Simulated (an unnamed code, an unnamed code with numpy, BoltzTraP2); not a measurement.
# Band extrema and thermoelectric coefficients of CdBr2 (invented, fluorite type), part 2 of 3

Wanted: the gap, valleys, effective masses and constant-relaxation-time transport of CdBr2 (invented, fluorite type).

unnamed code; DFT PBE, scalar-relativistic, plane waves, PAW.

So far, gap on the ground-state mesh (eV): step 2 (a first look on a coarse mesh) 0.260; step 3 (relaxation) 0.243; step 4 (tighter thresholds) 0.244; step 5 (bands over the whole zone) 0.244. The relaxed cell has a = 7.010 Å (conventional setting).

## Step 6: Curvature at the band edges

Central differences along 13 directions give the curvature at each extremum. Two step lengths are used, which the caption names.

Contents of input.yaml:

```yaml
crystal:
  lattice:
    - [0.0, 3.5050034035, 3.5050034035]
    - [3.5050034035, 0.0, 3.5050034035]
    - [3.5050034035, 3.5050034035, 0.0]
  atoms:
    - { symbol: Cd, position: [0.0, 0.0, 0.0] }
    - { symbol: Br, position: [0.25, 0.25, 0.25] }
    - { symbol: Br, position: [0.75, 0.75, 0.75] }
kpoints:
  mp_grid: { grid: [10, 10, 10] }
hamiltonian:
  xc: pbe
scf:
  occupations: { method: gaussian, width: 0.01 }
  n_extra_bands: 9
output:
  eigenvalues: true
  eigenstates:
    kpoints:
      - [0.0, 0.0, 0.0]
      - [0.0, 0.004462709, 0.004462709]
      - [0.004462709, 0.0, 0.004462709]
      - [0.004462709, 0.004462709, 0.0]
      - [0.003155612, 0.003155612, 0.006311224]
      - [-0.003155612, 0.003155612, 0.0]
      - [0.003155612, 0.006311224, 0.003155612]
      - [-0.003155612, 0.0, 0.003155612]
      [... 98 more points cut here ...]
checkpoint:
  read: start.run
  write: ck
  compress: false
  write_wavefunctions: false
  write_every: 100000
```

Started as:

```
$ dft run input.yaml --threads 2 --pin off --max-ram 5120MiB --backend cpu --events-out ev --progress --plain --runs-dir out
```

Numbers of over 12 decimals in the logs are rounded to 6 here.

The log of the run:

```text
[...]
Crystal: 3 atoms, lattice volume = 86.118 Å³
Basis set: ecut = 420 eV, 1687 PW (Γ)
Bands: 26, of which v1, the nominal top of the filled ones, is band 17 counted from 1 (16 counted from 0)
Symmetry: 48 space group operations
[...]
k-points: 47 of 1000
[...]
SCF iter   2: F=-13822.565097 eV  HF=-13822.565097 eV  |F-HF|=1.27e-11  |Δ(HF+E_count)|=   1.09e-8  Δρ=4.31e-7  dr2=1.08e-10  ethr=1.07e-12  ⟨swp⟩=6.7  Hψ=5150  notcnv=0
SCF 1 converged in 2 iterations: F = -13822.565097 eV  dr2 = 1.08e-10
[...]
SCF converged after 2 iterations
Free energy (F): -13822.565097 eV
[...]
Internal energy: -13822.565097 eV  (E = F + TS)
E sigma→0 (E₀):  -13822.565097 eV
Fermi energy:    5.200239 eV
[...]
--- Band table (eV; the first three rows and the last of 47) ---
  k-point 0: bands = [... 13 lower, 3.0247, 4.2097, 4.2097, 4.2097, 5.3221, 9.8550, 9.8550, 9.8550, ... 5 higher]
  k-point 1: bands = [... 13 lower, 3.0142, 3.7890, 4.1527, 4.1527, 5.8871, 9.8975, 9.9923, 9.9923, ... 5 higher]
  k-point 2: bands = [... 13 lower, 2.9913, 3.3422, 4.0035, 4.0035, 6.7292, 10.1584, 10.3829, 10.3829, ... 5 higher]
  k-point 46: bands = [... 13 lower, 2.6622, 3.5713, 4.9279, 5.0653, 7.4482, 11.4553, 11.6053, 12.3031, ... 5 higher]
```

The job ended after 6.8 s (2 threads of Arm Neoverse V1, shared host; peak memory 0.37 GiB).

Numbers from this step:

- gap: 0.2442 eV
- least direct gap at the extrema: 1.112 eV

Principal masses from central differences at 0.008 and 0.03 1/Å; none where several bands meet, where no mass tensor could be fitted or where the gap at the point is too small for a parabola. Band extrema:

```
      band  point  k1    k2    k3  valleys in the zone  degeneracy  E - E_VBM (eV)  direct gap there (eV)  m1 (m_e)  m2 (m_e)  m3 (m_e)  DOS mass of one valley (m_e)  conductivity mass (m_e)  non-parabolicity (1/eV)
conduction      Γ   0     0     0                    1           1          0.2442                  1.112      0.11      0.11      0.11                          0.11                     0.11                     0.85
   valence      X   0  -0.5  -0.5                    3           1               0                  1.874     0.441      21.7      21.7                          5.91                     1.27                        -
```

Cartesian directions of the cell. Directional masses, by row:

```
      band  point  branch from the edge  offset from the edge (eV)  m along 100 (m_e)  m along 010 (m_e)  m along 001 (m_e)  m along 110 (m_e)  m along 101 (m_e)  m along 011 (m_e)  m along 111 (m_e)
conduction      Γ                     1                          0               0.11               0.11               0.11               0.11               0.11               0.11               0.11
   valence      X                     1                          0               0.44               23.6               23.6              0.865              0.865               20.1               1.27
```

Band alignment, in eV, zero at the valence-band maximum:

```
              energy (eV)
conduction Γ         0.24
   valence X         0.00
```

The refined gap is 0.244 eV, within a few meV of the value on the ground-state mesh.

## Step 7: Boltzmann transport at constant relaxation time

Boltzmann transport with one relaxation time: doping only moves the chemical potential, and τ drops out of the Seebeck and Hall coefficients.

This step: DFT PBE, scalar-relativistic, plane waves, PAW (unnamed code with numpy post-processing).

This step gave:

| Quantity | Value |
| --- | --- |
| hole density-of-states mass at 300 K | 7.69 m_e, all valleys |
| electron density-of-states mass at 300 K | 0.115 m_e, all valleys; rough where light |
| gap used | 0.2442 eV |

Rigid bands, constant relaxation time; rows that the mesh does not resolve are left out; x, y and z agree. Transport, by row, the first 40 of 44 rows:

```
T (K)  doping (cm^-3, + holes)  mu - E_VBM (eV)  S x (uV/K)  sigma/tau x (1/(Ω m s))  kappa_e/tau x (W/(m K s))  S² sigma/tau x (W/(m K² s))  R_H, B along z (cm³/C)  Lorenz number (1e-8 V²/K²)  conductivity mass (m_e)  minority/majority carriers  mean S with tau ~ 1/DOS (uV/K)
  300                 -1.00e21             1.52        -8.3                  5.41e19                    3.95e14                       3.73e9                -0.00548                        2.43                    0.521                    1.60e-26                             7.4
  300                 -3.00e20            1.045       -12.8                  2.72e19                    1.98e14                       4.46e9                 -0.0201                        2.43                    0.311                    5.00e-18                             5.7
  300                 -1.00e20           0.7247       -22.6                  1.29e19                    9.28e13                       6.55e9                 -0.0617                         2.4                    0.219                    3.60e-12                             0.4
  300                 -3.00e19           0.4976       -42.5                  5.05e18                    3.59e13                       9.11e9                  -0.208                        2.37                    0.167                     7.80e-8                           -11.3
  300                 -1.00e18           0.2542      -214.4                  2.33e17                    1.68e12                      1.07e10                   -6.07                         2.4                    0.125                       0.028                          -182.2
  300                 -1.00e17           0.2111      -256.5                  6.16e16                    1.95e12                       4.05e9                   -21.9                        10.6                        -                         0.6                            -298
  300                  1.00e17           0.1977      -186.8                  4.20e16                    2.65e12                       1.47e9                   -28.9                          21                        -                        0.61                          -338.7
  300                  1.00e18           0.1614       410.4                  3.54e16                    3.15e12                       5.97e9                   -9.42                        29.6                        -                       0.038                          -446.5
  300                  3.00e18           0.1338       581.3                  7.96e16                    1.70e12                      2.69e10                  -0.121                        7.12                     1.07                      0.0045                          -470.3
  300                  1.00e19           0.1026       521.5                  2.55e17                    1.58e12                      6.93e10                   0.174                        2.07                     1.11                     4.10e-4                           -25.8
  300                  3.00e19           0.0738       430.9                  7.61e17                    3.62e12                      1.41e11                  0.0645                        1.59                     1.11                     4.50e-5                           322.5
  300                  1.00e20           0.0412       327.8                  2.53e18                    1.18e13                      2.72e11                  0.0194                        1.55                     1.11                     3.80e-6                           306.7
  300                  3.00e20           0.0084       233.6                  7.57e18                    3.67e13                      4.13e11                 0.00626                        1.62                     1.12                     3.60e-7                             221
  300                  1.00e21          -0.0392       134.3                  2.47e19                    1.38e14                      4.46e11                  0.0016                        1.87                     1.14                     1.70e-8                           120.5
  600                 -3.00e20            1.038         -27                  2.69e19                    3.89e14                      1.97e10                 -0.0202                        2.41                    0.314                     7.90e-9                             6.5
  600                 -1.00e20           0.7161       -44.8                  1.26e19                    1.78e14                      2.54e10                 -0.0623                        2.35                    0.223                     1.20e-5                            -4.5
  600                 -3.00e19           0.4854       -81.3                  4.91e18                    6.67e13                      3.24e10                  -0.209                        2.27                    0.173                      0.0034                           -38.3
  600                 -1.00e19            0.364      -121.1                  2.07e18                    3.88e13                      3.04e10                  -0.556                        3.12                        -                       0.097                           -96.6
  600                 -3.00e18           0.3103      -120.1                  1.24e18                    4.68e13                      1.79e10                  -0.924                        6.27                        -                         0.5                            -138
  600                 -1.00e18           0.2959      -106.9                  1.08e18                    5.26e13                      1.23e10                   -1.04                        8.13                        -                         0.8                          -151.7
  600                 -1.00e17           0.2897       -98.1                  1.02e18                    5.56e13                       9.80e9                   -1.08                         9.1                        -                        0.98                          -157.8
  600                  1.00e17           0.2884       -95.9                  1.01e18                    5.63e13                       9.25e9                   -1.09                        9.33                        -                        0.98                          -159.1
  600                  1.00e18           0.2826       -84.9                  9.54e17                    5.94e13                       6.88e9                   -1.13                        10.4                        -                        0.81                          -165.1
  600                  3.00e18           0.2707       -54.4                  8.63e17                    6.62e13                       2.55e9                   -1.18                        12.8                        -                        0.54                            -178
  600                  1.00e19           0.2385        87.2                  7.34e17                    8.21e13                       5.58e9                   -1.02                        18.6                        -                        0.18                          -215.5
  600                  3.00e19           0.1899       335.8                  9.47e17                    7.35e13                      1.07e11                  -0.254                        12.9                        -                       0.031                          -272.3
  600                  1.00e20           0.1279       384.7                  2.49e18                    5.20e13                      3.69e11                 3.58e-4                        3.48                     1.13                      0.0031                          -269.5
  600                  3.00e20           0.0675       310.1                  7.26e18                    8.87e13                      6.98e11                  0.0042                        2.04                     1.17                     3.30e-4                           -11.8
  600                  1.00e21          -0.0078       213.6                  2.38e19                    2.82e14                      1.09e12                 0.00129                        1.97                     1.18                     2.30e-5                           144.6
  900                 -3.00e20            1.026       -40.7                  2.65e19                    5.64e14                      4.40e10                 -0.0205                        2.36                    0.319                     1.20e-5                             6.2
  900                 -1.00e20           0.7021       -66.5                  1.23e19                    2.57e14                      5.46e10                 -0.0628                        2.32                    0.229                      0.0024                           -14.5
  900                 -3.00e19           0.4834       -96.2                  5.29e18                    1.61e14                      4.89e10                   -0.18                        3.38                        -                        0.12                           -62.1
  900                 -1.00e19           0.4083       -84.1                  3.62e18                    1.98e14                      2.56e10                  -0.266                        6.08                        -                        0.52                           -90.9
  900                 -3.00e18           0.3852       -68.1                  3.23e18                    2.23e14                      1.49e10                  -0.292                        7.66                        -                        0.83                          -101.9
  900                 -1.00e18            0.379       -62.1                  3.13e18                    2.30e14                      1.21e10                  -0.298                        8.16                        -                        0.94                            -105
  900                 -1.00e17           0.3763       -59.3                  3.10e18                    2.34e14                      1.09e10                    -0.3                        8.38                        -                        0.99                          -106.4
  900                  1.00e17           0.3757       -58.6                  3.09e18                    2.34e14                      1.06e10                  -0.301                        8.43                        -                        0.99                          -106.7
  900                  1.00e18            0.373       -55.6                  3.05e18                    2.38e14                       9.43e9                  -0.303                        8.66                        -                        0.94                          -108.1
  900                  3.00e18           0.3673       -48.6                  2.97e18                    2.45e14                       7.01e9                  -0.307                        9.17                        -                        0.83                          -111.2
  900                  1.00e19           0.3488       -20.2                  2.76e18                    2.71e14                       1.13e9                  -0.314                        10.9                        -                        0.57                          -121.4
```

Mean of the diagonal. The Seebeck coefficient by p-type doping:

```
p-type doping (cm^-3)  300 K (μV/K)  600 K (μV/K)  900 K (μV/K)
               1.0e17          -187         -95.9         -58.6
               1.0e18           410         -84.9         -55.6
               3.0e18           581         -54.4         -48.6
               1.0e19           522          87.2         -20.2
               3.0e19           431           336          76.3
               1.0e20           328           385           288
               3.0e20           234           310           336
               1.0e21           134           214           260
```

Table of density of states by energy, zero at the valence-band maximum; read off at these points:

```
energy (eV)  density of states (states/eV/cell)
      -1.50                                1.98
      -1.40                                2.75
      -1.30                                2.79
      -1.20                                2.65
      -1.10                                2.67
      -1.00                                2.86
      -0.90                                3.10
      -0.80                                3.43
      -0.70                                3.61
      -0.60                                3.64
      -0.50                                4.01
      -0.46                                4.10
      -0.40                                3.93
      -0.30                                4.28
      -0.20                                4.42
      -0.18                                4.50
      -0.10                                2.17
       0.00                               0.594
       0.10                                   0
       0.20                                   0
       0.30                             0.00700
       0.40                               0.011
       0.50                               0.011
       0.60                              0.0270
       0.70                              0.0260
       0.80                               0.054
       0.90                               0.047
       1.00                                0.06
       1.10                               0.097
       1.20                               0.114
       1.30                                0.12
       1.40                               0.133
       1.50                               0.181
       1.60                               0.217
       1.70                               0.335
```

The hot, lightly doped rows show conduction by both carriers. Its onset is set by the gap, which a semilocal level does not get right.

Settings: bands on 14×14×14 points, 692 star functions (5 a point), sums on 90×90×90; no shift of the gap.

The thermal density-of-states mass of electrons, 0.12 mₑ, agrees with 0.11 mₑ from the curvature and the valley count.

(Part 2 of 3 ends here.)

[Launcher and loader lines and one remark on files are left out of these logs.]

[Logs are printed without paths, hosts, clocks, repeated set-up lines and the standing remarks that a program may print on its own settings, such as how far it seeks lower states.]

[Hosts, paths, dates, database ids (printed as entryN), source tags and the programs' standing remarks are cut or masked in the printed files.]
